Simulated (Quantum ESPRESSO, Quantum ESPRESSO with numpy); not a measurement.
## CsH (invented, zincblende type): |S| of electrons against n = N_ionised, fitted and tested on a withheld row

System: CsH (invented, zincblende type), 1 Cs and 1 H in the cell, space group F-43m. Cell as run: a = 4.946, b = 4.946, c = 4.946 Å, angles 60.0, 60.0, 60.0°, 2 atoms. From the study “What limits the mobility in CsH (invented, zincblende type)”.

Method: DFT PBE, scalar-relativistic, plane waves, GBRV ultrasoft pseudopotentials (Quantum ESPRESSO 7.5). Settings shared by all rows: cutoff 40 Ry, fixed occupations. The relaxation-time mobilities include in-scattering, computed again from the inputs after a first pass without it. The continuum model cannot tell whether a carrier traps itself on a few atoms, as holes do in many halides and oxides. Two models stand side by side: the polaron model dresses the carrier and counts polar modes alone, while the relaxation-time model keeps the bare mass and adds acoustic and impurity scattering, so their mobilities need not agree. Hellwarth's formula also reads low where kT is well under the phonon energy, by about 3kT/2ħω. These are closed-form models on parabolic, isotropic bands, good for trends.

Parabolic valleys; elastic rates added, polar scattering with in-scattering (Rode's ladder).

Computed values, one withheld:

```tsv
n = N_ionised (cm⁻³)	|S| of electrons (μV/K)
1.000e15	1153
1.000e16	956
1.000e17	?
1.000e18	576
1.000e19	382
1.000e20	179
```

Q: What |S| of electrons should the row at n = N_ionised = 1.000e17 cm⁻³ hold? Fit a suitable law to the other rows.

**Law.** For a non-degenerate semiconductor the Seebeck coefficient moves by (k/e) ln 10 = 198 μV/K for each decade of carriers, a straight line in log10 n. Only rows with |S| over 200 μV/K (a picked bound, near the onset of degeneracy) and past any maximum of |S| are used. In symbols, S = c0 + c1 log10 n, with |S| of electrons in μV/K.

**Fit.** Least squares on 4 rows: the means are 17 for log10 n and 766.75 for the value; the sums about the means are Sxx = 10 and Sxy = -1922. So c1 = Sxy/Sxx = -192.2 and c0 = 766.75 − c1 × 17 = 4034.15.

```tsv
n = N_ionised (cm⁻³)	log10 n	computed	fit	computed − fit
1.000e15	15	1153	1151.2	1.8
1.000e16	16	956	959.0	-3.0
1.000e18	18	576	574.6	1.4
1.000e19	19	382	382.4	-0.4
```

The slope is -192 μV/K a decade, 97 % of the non-degenerate 198.

**Prediction.** At n = N_ionised = 1.000e17 cm⁻³, log10 n = 17, so the law predicts 766.8 μV/K. The computed value is 763 μV/K, 3.8 below the prediction (0.5 % of it). The row lies between fitted rows, so this is an interpolation. The miss is 2 times the rms residual of the fit, 1.9.

Wall times in the study that this comes from, which may hold more runs than are used here (PBE, CsH, 2 atoms, cutoff 40 Ry), on shared hosts:

| program | run | k-mesh | dense mesh | hardware | runs | wall time |
| --- | --- | --- | --- | --- | --- | --- |
| Quantum ESPRESSO's pw.x | SCF | 6×6×6 | – | 4 MPI ranks of Arm Neoverse V1 | 2 | 2.7 to 3.8 s each |
| Quantum ESPRESSO's pw.x | cell relaxation | 6×6×6 | – | 4 MPI ranks of Arm Neoverse V1 | 1 | 21 s |
| Quantum ESPRESSO's pw.x | states at fixed density | 16×16×16 | 16×16×16 | 4 MPI ranks of Arm Neoverse V1 | 1 | 30 s |
| Quantum ESPRESSO's pw.x | bands at fixed density | – | – | 4 MPI ranks of Arm Neoverse V1 | 8 | 1.9 to 23 s each |
| Quantum ESPRESSO's pw.x | SCF | 4×4×4 | – | 4 MPI ranks of Arm Neoverse V1 | 4 | 2.6 to 3.5 s each |
| Quantum ESPRESSO's pw.x | relaxation of atoms | 4×4×4 | – | 4 MPI ranks of Arm Neoverse V1 | 2 | 17 to 19 s each |
| Quantum ESPRESSO's ph.x | phonons by linear response | 6×6×6 | – | 4 MPI ranks of Arm Neoverse V1 | 1 | 44 s |
| Quantum ESPRESSO's dynmat.x | zone-centre modes, IR and Raman | 6×6×6 | – | 1 thread of Arm Neoverse V1 | 2 | 0.46 s each |

Each time is that of one step. Some steps read the files of earlier runs, which need not all be listed here.

[Launcher and loader lines and one remark on files are left out of these logs.]

[Logs are printed without paths, hosts, clocks, repeated set-up lines and the standing remarks that a program may print on its own settings, such as how far it seeks lower states.]

[Hosts, paths, dates, database ids (printed as entryN), source tags and the programs' standing remarks are cut or masked in the printed files.]
